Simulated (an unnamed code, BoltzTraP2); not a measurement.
## Band extrema and thermoelectric coefficients of B2SbAs (invented, CuAu-ordered zincblende type)

Aim: where do the bands of B2SbAs (invented, CuAu-ordered zincblende type) have their extrema, how heavy are electrons and holes, and what Seebeck coefficient follows?

Method: DFT PBEsol, scalar-relativistic, plane waves, PAW, in the unnamed code.

This is a report of a sequence of runs, with most program output left out.

## Step 1: The starting structure

Symmetry: P-4m2, No. 115, tetragonal system. The conventional cell has a = 3.527 Å, b = 3.527 Å, c = 4.988 Å, α = 90.00°, β = 90.00°, γ = 90.00°. As has 4 B at 2.16 Å nearest. Nearest to Sb lie 4 B at 2.16 Å. Nearest to B lie 2 As at 2.16 Å and 2 Sb at 2.16 Å. Farther neighbours are not listed.

## Step 2: A first look on a coarse mesh

A coarse mesh with broad smearing shows cheaply whether there is a gap and how far the cell is from rest. The later settings follow from it.

Contents of input.yaml:

```yaml
crystal:
  lattice:
    - [3.52727, 0.0, 0.0]
    - [0.0, 3.52727, 0.0]
    - [0.0, 0.0, 4.98831]
  atoms:
    - { symbol: As, position: [0.0, 0.0, 0.0] }
    - { symbol: Sb, position: [0.5, 0.5, 0.5] }
    - { symbol: B, position: [0.0, 0.5, 0.25] }
    - { symbol: B, position: [0.5, 0.0, 0.75] }
kpoints:
  mp_grid: { grid: [6, 6, 4] }
hamiltonian:
  xc: pbesol
scf:
  occupations: { method: gaussian, width: 0.1 }
output:
  forces: true
  stress: true
  eigenvalues: true
```

On the command line:

```bash
dft run input.yaml --threads 2 --pin off --max-ram 5120MiB --backend cpu --events-out ev --progress --plain --runs-dir out
```

It took 2 s on 2 threads of Intel Xeon Platinum 8259CL at 2.50GHz (Skylake/Cascade Lake), shared host; peak memory 0.43 GiB.

A gap read on the k-mesh alone can miss the band edges.

This step gave:

```
free energy                         : -11525.3534 eV
pressure                            : 2.581 GPa
energy per atom                     : -2881.3383 eV
volume per atom                     : 15.52 Å³
VBM k                               : 0, 0, 0
CBM k                               : -0.5, -0.5, 0
gap on the ground-state mesh        : 0.7070 eV
direct gap on the ground-state mesh : 0.9986 eV
```

Force by atom:

| atom | x (eV/Å) | y (eV/Å) | z (eV/Å) | size |
| --- | --- | --- | --- | --- |
| As1 | 0.00 | 0.00 | 0.00 | 0.00 |
| Sb2 | 0.00 | 0.00 | 0.00 | 0.00 |
| B3 | 0.00 | 0.00 | -1.90 | 1.90 |
| B4 | 0.00 | 0.00 | 1.90 | 1.90 |

The cell starts compressed (2.6 GPa), and the mesh shows a gap of 0.71 eV.

## Step 3: Rough relaxation

The start is far from rest, so a rough relaxation on the coarse mesh comes first.

Edit input.yaml of step 2 so:

```diff
@@ -20 +20,6 @@
   eigenvalues: true
+relax:
+  adjacent_minimum: "off"
+  f_tol: 0.05
+  max_steps: 80
+  cell: { stress_tol: 0.5 }
```

Wall time 12 s (2 threads); peak memory 0.45 GiB.

Relaxation path:

| step | energy less that of the first step (eV) | largest force component (eV/Å) | pressure (GPa) | volume (Å³) |
| --- | --- | --- | --- | --- |
| 1 | 0.0000 | 1.8983 | 2.58 | 62.06 |
| 2 | -0.1823 | 0.2056 | -1.68 | 63.34 |
| 3 | -0.1938 | 0.0715 | -0.45 | 62.69 |
| 4 | -0.1962 | 0.0103 | -0.01 | 62.49 |
| 5* | -0.1965 | 0.0102 | -0.01 | 62.49 |

Relaxation steps marked * repeat the geometry before them on a plane-wave basis chosen anew for their cell, so energy and pressure can jump there.

Forces are held to the 8 operations that the run works with; a distortion that breaks them can't arise in this run.

| conventional cell, symmetrised | before | after | change |
| --- | --- | --- | --- |
| a (Å) | 3.527 | 3.532 | +0.1 % |
| b (Å) | 3.527 | 3.532 | +0.1 % |
| c (Å) | 4.988 | 5.010 | +0.4 % |
| volume (Å³/atom) | 15.52 | 15.62 | +0.7 % |

The atoms that moved most (Å, as changes of fractional coordinates times the final cell):

| atom | dx | dy | dz | length |
| --- | --- | --- | --- | --- |
| B4 | 0.000 | 0.000 | 0.102 | 0.102 |
| B3 | 0.000 | 0.000 | -0.102 | 0.102 |

The relaxed structure:

```cif
data_structure
_symmetry_space_group_name_H-M 'P 1'
_symmetry_Int_Tables_number 1
_cell_length_a 3.5316
_cell_length_b 3.5316
_cell_length_c 5.0100
_cell_angle_alpha 90.000
_cell_angle_beta 90.000
_cell_angle_gamma 90.000
_cell_volume 62.49
loop_
_atom_site_label
_atom_site_type_symbol
_atom_site_fract_x
_atom_site_fract_y
_atom_site_fract_z
_atom_site_occupancy
As1 As 0.00000 0.00000 0.00000 1
Sb2 Sb 0.50000 0.50000 0.50000 1
B3 B 0.00000 0.50000 0.22955 1
B4 B 0.50000 0.00000 0.77045 1
```

This step gave:

```
free energy                         : -11525.5499 eV
pressure                            : -0.01050 GPa
energy per atom                     : -2881.3875 eV
volume per atom                     : 15.62 Å³
CBM k                               : 0, 0, 0.25
gap on the ground-state mesh        : 0.7417 eV
direct gap on the ground-state mesh : 0.8108 eV
```

The relaxation ends with a largest force component of 0.010 eV/Å and a pressure of -0.01 GPa.

## Step 4: Relaxing the structure

Band edges move by tens of meV for each per cent of volume, so cell and ions are relaxed before anything is read from the bands.

Contents of input.yaml:

```yaml
crystal:
  lattice:
    - [3.5316382608, 0.0, 0.0]
    - [0.0, 3.5316382608, 0.0]
    - [0.0, 0.0, 5.0100325743]
  atoms:
    - { symbol: As, position: [0.0, 0.0, 0.0] }
    - { symbol: Sb, position: [0.5, 0.5, 0.5] }
    - { symbol: B, position: [0.0, 0.5, 0.2295493115] }
    - { symbol: B, position: [0.5, 0.0, 0.7704506885] }
kpoints:
  mp_grid: { grid: [8, 8, 6] }
hamiltonian:
  xc: pbesol
scf:
  occupations: { method: gaussian, width: 0.02 }
output:
  forces: true
  stress: true
  eigenvalues: true
relax:
  adjacent_minimum: "off"
  f_tol: 0.005
  max_steps: 80
  cell: { stress_tol: 0.05 }
```

It took 24 s on 2 threads; peak memory 0.49 GiB.

Little changed from the start: no atom moved by 0.005 Å and no cell edge by 0.1 %.

This step gave:

* free energy: -11525.5622 eV
* pressure: -0.007627 GPa
* energy per atom: -2881.3906 eV
* CBM k: 0, 0, 0.1667
* gap on the ground-state mesh: 0.7351 eV
* direct gap on the ground-state mesh: 0.8172 eV

## Step 5: Tighter thresholds

The runs that follow take small differences, which need a base closer to rest than an ordinary relaxation gives.

Contents of input.yaml:

```yaml
crystal:
  lattice:
    - [3.5297223985, 0.0, 0.0]
    - [0.0, 3.5297223985, 0.0]
    - [0.0, 0.0, 5.0149804138]
  atoms:
    - { symbol: As, position: [0.0, 0.0, 0.0] }
    - { symbol: Sb, position: [0.5, 0.5, 0.5] }
    - { symbol: B, position: [0.0, 0.5, 0.2294977996] }
    - { symbol: B, position: [0.5, 0.0, 0.7705022004] }
kpoints:
  mp_grid: { grid: [8, 8, 6] }
hamiltonian:
  xc: pbesol
scf:
  occupations: { method: fixed }
output:
  forces: true
  stress: true
  eigenvalues: true
  write_density: true
  write_potential: true
  elf: true
  volumetric_format: npy
relax:
  adjacent_minimum: "off"
  f_tol: 0.001
  max_steps: 60
  cell: { stress_tol: 0.01 }
```

Elapsed: 18 s, on 2 threads; peak memory 0.49 GiB; 36 s of CPU time.

Little changed from the start: no atom moved by 0.005 Å and no cell edge by 0.1 %.

This step gave:

```yaml
pressure: -0.003015 GPa
gap_on_the_ground_state_mesh: 0.7349 eV
direct_gap_on_the_ground_state_mesh: 0.8170 eV
```

ELF in the ac plane at fractional y = 0.000, with atoms of As and B within 0.2 Å of it. It is the smooth field of the valence electrons, not physical close to the nuclei.

Values, 19 rows by 14 columns, each cell a mean:
```
0.18 0.24 0.48 0.70 0.78 0.78 0.67 0.60 0.69 0.79 0.77 0.66 0.42 0.21
0.34 0.45 0.63 0.79 0.87 0.83 0.66 0.55 0.70 0.85 0.85 0.76 0.60 0.41
0.56 0.61 0.72 0.84 0.88 0.74 0.40 0.23 0.48 0.79 0.88 0.81 0.70 0.60
0.55 0.61 0.71 0.79 0.76 0.47 0.09 0.02 0.15 0.55 0.78 0.78 0.69 0.59
0.42 0.47 0.56 0.63 0.58 0.32 0.06 0.02 0.10 0.38 0.61 0.62 0.55 0.46
0.19 0.24 0.32 0.43 0.48 0.40 0.28 0.23 0.30 0.43 0.48 0.41 0.30 0.22
0.06 0.09 0.17 0.30 0.45 0.53 0.57 0.58 0.57 0.52 0.41 0.27 0.15 0.08
0.03 0.04 0.10 0.22 0.39 0.53 0.62 0.64 0.60 0.50 0.35 0.19 0.09 0.04
0.01 0.02 0.06 0.14 0.27 0.39 0.48 0.51 0.47 0.37 0.23 0.11 0.05 0.02
0.01 0.02 0.04 0.08 0.16 0.24 0.31 0.33 0.30 0.23 0.14 0.07 0.03 0.02
0.02 0.02 0.03 0.05 0.09 0.13 0.17 0.19 0.17 0.13 0.08 0.04 0.03 0.02
0.05 0.05 0.04 0.04 0.05 0.07 0.08 0.09 0.08 0.06 0.05 0.04 0.04 0.05
0.14 0.12 0.09 0.06 0.05 0.04 0.05 0.05 0.05 0.04 0.05 0.06 0.09 0.13
0.35 0.31 0.23 0.14 0.07 0.04 0.03 0.03 0.03 0.04 0.08 0.16 0.25 0.32
0.53 0.50 0.42 0.29 0.15 0.07 0.03 0.02 0.04 0.08 0.18 0.33 0.44 0.51
0.58 0.57 0.52 0.42 0.27 0.13 0.05 0.04 0.06 0.15 0.31 0.45 0.53 0.57
0.41 0.47 0.54 0.51 0.40 0.26 0.13 0.09 0.15 0.29 0.43 0.52 0.53 0.45
0.19 0.27 0.45 0.56 0.52 0.42 0.28 0.22 0.30 0.44 0.53 0.55 0.42 0.24
0.24 0.19 0.39 0.60 0.64 0.60 0.48 0.42 0.50 0.62 0.63 0.56 0.34 0.18
```
Columns run along a (3.5 Å), rows up along c (5.0 Å). Atoms in or near the plane, at fractional coordinates: As at (0.00, 0.00), B at (0.50, 0.77).

Valence density in the ac plane at fractional y = 0.000, with atoms of As and B within 0.2 Å of it. It is the smooth field of the valence electrons, not physical close to the nuclei.

Values in e/Å³, 19 rows by 14 columns, each cell a mean:
```
21 13  4  1  1  0  0  0  0  0  1  1  5 15
 7  5  2  1  1  1  1  1  1  1  1  1  2  5
 1  1  1  1  1  1  1  1  1  1  1  1  1  1
 0  0  0  0  1  1  1  0  1  1  1  0  0  0
 0  0  0  0  1  1  0  0  1  1  0  0  0  0
 0  0  0  0  0  1  1  1  1  0  0  0  0  0
 0  0  0  0  0  0  1  1  1  0  0  0  0  0
 0  0  0  0  0  0  0  0  0  0  0  0  0  0
 0  0  0  0  0  0  0  0  0  0  0  0  0  0
 0  0  0  0  0  0  0  0  0  0  0  0  0  0
 0  0  0  0  0  0  0  0  0  0  0  0  0  0
 0  0  0  0  0  0  0  0  0  0  0  0  0  0
 0  0  0  0  0  0  0  0  0  0  0  0  0  0
 0  0  0  0  0  0  0  0  0  0  0  0  0  0
 0  0  0  0  0  0  0  0  0  0  0  0  0  0
 1  1  0  0  0  0  0  0  0  0  0  0  0  1
 5  3  1  0  0  0  0  0  0  0  0  1  2  4
17 11  4  1  0  0  0  0  0  0  0  1  5 12
30 18  6  1  0  0  0  0  0  0  1  2  7 21
```
Columns run along a (3.5 Å), rows up along c (5.0 Å). Atoms in or near the plane, at fractional coordinates: As at (0.00, 0.00), B at (0.50, 0.77).

Electrostatic potential energy in the ac plane at fractional y = 0.000, with atoms of As and B within 0.2 Å of it. With pseudopotentials it is smooth inside the atoms' cores, unlike the true potential.

Ten even steps from '_' (-35 eV) to '@' (15 eV), each cell a mean:
```
@@@@##++##%%%%%%%%%%##++##@@
%%##++**####**++**####****##
++++**####==..__..++####**++
####%%%%**::______--##%%%%##
%%@@@@%%**::______--##%%@@@@
@@@@@@@@##==..__::++%%@@@@@@
@@@@@@@@%%##**++**%%%%@@@@@@
@@@@@@@@@@%%%%%%%%@@@@@@@@@@
@@@@@@@@@@@@@@@@@@@@@@@@@@@@
@@@@@@@@@@@@@@@@@@@@@@@@@@@@
@@@@@@@@@@@@@@@@@@@@@@@@@@@@
@@@@@@@@@@@@@@@@@@@@@@@@@@@@
@@@@@@@@@@@@@@@@@@@@@@@@@@@@
@@@@@@@@@@@@@@@@@@@@@@@@@@@@
##%%%%@@@@@@@@@@@@@@@@%%%%%%
++****%%@@@@@@@@@@@@%%##**++
##**++**%%@@@@@@@@@@%%**++**
@@@@**++##@@@@@@@@%%##++##@@
@@@@##++##%%@@@@@@%%**++%%@@
```
Columns run along a (3.5 Å; values clipped at the 3rd and 97th percentile), rows up along c (5.0 Å). Atoms in or near the plane, at fractional coordinates: As at (0.00, 0.00), B at (0.50, 0.77).

## Step 6: Band mesh and path

Transport needs the bands over the whole zone. They are solved at fixed density on 16×16×12 points, with empty bands.

Contents of input.yaml:

```yaml
crystal:
  lattice:
    - [3.5296637752, 0.0, 0.0]
    - [0.0, 3.5296637752, 0.0]
    - [0.0, 0.0, 5.0149093795]
  atoms:
    - { symbol: As, position: [0.0, 0.0, 0.0] }
    - { symbol: Sb, position: [0.5, 0.5, 0.5] }
    - { symbol: B, position: [0.0, 0.5, 0.229473678] }
    - { symbol: B, position: [0.5, 0.0, 0.770526322] }
kpoints:
  mp_grid: { grid: [8, 8, 6] }
  band_path:
    path:
      - [[0.0, 0.0, 0.0], [0.0, 0.5, 0.0], [0.5, 0.5, 0.0], [0.0, 0.0, 0.0], [0.0, 0.0, 0.5], [0.0, 0.5, 0.5], [0.5, 0.5, 0.5], [0.0, 0.0, 0.5]]
      - [[0.0, 0.5, 0.0], [0.0, 0.5, 0.5]]
      - [[0.5, 0.5, 0.0], [0.5, 0.5, 0.5]]
    npoints: 8
hamiltonian:
  xc: pbesol
scf:
  occupations: { method: gaussian, width: 0.01 }
  n_extra_bands: 10
output:
  eigenvalues: true
  boltztrap: { nscf_kmesh: [16, 16, 12] }
checkpoint:
  read: start.run
  write: ck
  compress: false
  write_wavefunctions: false
  write_every: 100000
```

It took 20 s on 2 threads; peak memory 0.56 GiB; 40 s of CPU time.

The electronic bands at the labelled points (eV, zero at the Fermi level of the run; v1 is the highest filled band, c1 the lowest empty one):

```
    point     v4     v3     v2     v1    c1    c2    c3    c4
        Γ  -4.48  -0.52  -0.37  -0.37  0.45  0.64  2.63  2.63
  halfway  -3.94  -3.52  -2.64  -0.80  1.01  3.19  3.30  3.65
        X  -5.37  -5.34  -3.00  -1.72  1.91  3.33  4.88  5.16
  halfway  -5.02  -4.86  -4.52  -3.75  1.64  2.20  2.73  3.07
        M  -4.74  -4.38  -4.38  -3.96  0.48  0.48  0.81  0.83
  halfway  -5.54  -4.25  -3.05  -2.97  0.89  3.26  3.94  4.74
        Γ  -4.48  -0.52  -0.37  -0.37  0.45  0.64  2.63  2.63
  halfway  -4.18  -1.95  -1.43  -1.43  0.38  1.18  2.31  4.04
        Z  -3.65  -3.65  -2.44  -2.44  0.72  0.86  3.15  3.83
  halfway  -3.32  -3.00  -2.68  -2.03  1.74  2.83  3.79  3.89
        R  -2.92  -2.33  -2.13  -1.52  1.05  2.24  3.47  3.95
  halfway  -5.33  -4.33  -3.47  -3.34  2.71  3.24  3.65  3.67
        A  -5.72  -5.72  -5.51  -5.28  4.04  4.04  4.57  4.98
  halfway  -5.50  -5.11  -2.50  -2.16  2.27  2.85  4.88  5.13
        Z  -3.65  -3.65  -2.44  -2.44  0.72  0.86  3.15  3.83
jump to X  -5.37  -5.34  -3.00  -1.72  1.91  3.33  4.88  5.16
  halfway  -3.76  -3.54  -2.96  -1.62  1.77  3.24  3.74  4.13
        R  -2.92  -2.33  -2.13  -1.52  1.05  2.24  3.47  3.95
jump to M  -4.74  -4.38  -4.38  -3.96  0.48  0.48  0.81  0.83
  halfway  -5.16  -5.09  -5.09  -4.70  1.85  1.85  2.08  2.40
        A  -5.72  -5.72  -5.51  -5.28  4.04  4.04  4.57  4.98
```

The path shows an indirect gap of 0.73 eV (valence top at Γ, conduction bottom between Γ and Z). The least direct gap is 0.82 eV.

## Step 7: Locating the extrema

An extremum need not lie on a mesh point. Small steps around each candidate give slope and curvature, and a Newton step moves towards the true extremum.

input.yaml, the sections that differ from step 6:

```yaml
kpoints:
  mp_grid: { grid: [8, 8, 6] }
output:
  eigenvalues: true
  eigenstates:
    kpoints:
      - [0.0, 0.0, 0.166666667]
      - [0.029326417, 0.0, 0.166666667]
      - [0.0, 0.029326417, 0.166666667]
      - [0.0, 0.0, 0.208333333]
      - [0.020736908, 0.020736908, 0.166666667]
      - [0.020736908, -0.020736908, 0.166666667]
      - [0.020736908, 0.0, 0.196129449]
      - [0.020736908, 0.0, 0.137203884]
      [... 30 more points cut here ...]
# crystal, hamiltonian, scf, checkpoint: as in step 6
```

Wall time 6.3 s (2 threads); peak memory 0.48 GiB; 12 s of CPU time.

## Step 8: Locating the extrema

input.yaml, the sections that differ from step 7:

```yaml
output:
  eigenvalues: true
  eigenstates:
    kpoints:
      - [0.0, 0.0, 0.186372532]
      - [0.009775472, 0.0, 0.186372532]
      - [0.0, 0.009775472, 0.186372532]
      - [0.0, 0.0, 0.200261421]
      - [0.006912303, 0.006912303, 0.186372532]
      - [0.006912303, -0.006912303, 0.186372532]
      - [0.006912303, 0.0, 0.19619346]
      - [0.006912303, 0.0, 0.176551605]
      [... 30 more points cut here ...]
# crystal, kpoints, hamiltonian, scf, checkpoint: as in step 7
```

Elapsed: 6.3 s, on 2 threads; peak memory 0.47 GiB.

## Step 9: Effective masses

Central differences along 13 directions give the curvature at each extremum. Two step lengths are used, which the caption names.

input.yaml, the sections that differ from step 8:

```yaml
output:
  eigenvalues: true
  eigenstates:
    kpoints:
      - [0.0, 0.0, 0.188525514]
      - [0.004494107, 0.0, 0.188525514]
      - [0.0, 0.004494107, 0.188525514]
      - [0.0, 0.0, 0.194910695]
      - [0.003177814, 0.003177814, 0.188525514]
      - [0.003177814, -0.003177814, 0.188525514]
      - [0.003177814, 0.0, 0.193040519]
      - [0.003177814, 0.0, 0.184010509]
      [... 204 more points cut here ...]
# crystal, kpoints, hamiltonian, scf, checkpoint: as in step 8
```

Elapsed: 14 s, on 2 threads; peak memory 0.49 GiB.

Numbers from this step:

```
gap                             : 0.7328 eV
least direct gap at the extrema : 0.817 eV
```

Principal masses from central differences at 0.008 and 0.03 1/Å; none where several bands meet, where no mass tensor could be fitted or where the gap at the point is too small for a parabola. Band extrema:

| band | point | k1 | k2 | k3 | valleys in the zone | degeneracy | E - E_VBM (eV) | direct gap there (eV) | m1 (m_e) | m2 (m_e) | m3 (m_e) | DOS mass of one valley (m_e) | conductivity mass (m_e) | non-parabolicity (1/eV) |
| --- | --- | --- | --- | --- | --- | --- | --- | --- | --- | --- | --- | --- | --- | --- |
| conduction | Γ-Z 0.38 | 0 | 0 | 0.1885 | 2 | 1 | 0.7328 | 1.432 | 0.219 | 0.219 | 1.41 | 0.407 | 0.305 | - |
| conduction | Γ-M 0.82 | 0.4082 | 0.4082 | 0 | 4 | 1 | 0.7481 | 4.378 | 0.215 | 0.222 | 1.19 | 0.384 | 0.3 | - |
| conduction | R | 0 | -0.5 | -0.5 | 2 | 1 | 1.419 | 2.567 | 0.161 | 0.252 | 0.401 | 0.253 | 0.236 | - |
| valence | Γ | 0 | 0 | 0 | 1 | 2 | 0 | 0.817 | - | - | - | - | - | - |

Cartesian directions of the cell. Directional masses, by row:

| band | point | branch from the edge | offset from the edge (eV) | m along 100 (m_e) | m along 010 (m_e) | m along 001 (m_e) | m along 110 (m_e) | m along 101 (m_e) | m along 011 (m_e) | m along 111 (m_e) |
| --- | --- | --- | --- | --- | --- | --- | --- | --- | --- | --- |
| conduction | Γ-Z 0.38 | 1 | 0 | 0.219 | 0.219 | 1.41 | 0.219 | 0.379 | 0.379 | 0.305 |
| conduction | Γ-M 0.82 | 1 | 0 | 0.374 | 0.374 | 0.215 | 1.19 | 0.273 | 0.273 | 0.473 |
| conduction | R | 1 | 0 | 0.161 | 0.4 | 0.252 | 0.229 | 0.196 | 0.309 | 0.236 |
| valence | Γ | 1 | 0 | 1.92 | 1.92 | 0.227 | 0.227 | 0.406 | 0.406 | 0.226 |
| valence | Γ | 2 | 0 | 0.113 | 0.113 | 0.227 | 0.2 | 0.149 | 0.149 | 0.207 |

The band alignment (eV, zero at the valence-band maximum):

```csv
,energy (eV)
conduction Γ-Z 0.38,0.73
conduction Γ-M 0.82,0.75
conduction R,1.42
valence Γ,0.00
valence Γ,0.00
```

The refined gap is 0.733 eV, within a few meV of the value on the ground-state mesh. Spin–orbit coupling is left out, and with these heavy atoms it can move the edges and change the masses.

(Part 1 of 2 ends here.)

[Launcher and loader lines and one remark on files are left out of these logs.]

[Logs are printed without paths, hosts, clocks, repeated set-up lines and the standing remarks that a program may print on its own settings, such as how far it seeks lower states.]

[Hosts, paths, dates, database ids (printed as entryN), source tags and the programs' standing remarks are cut or masked in the printed files.]
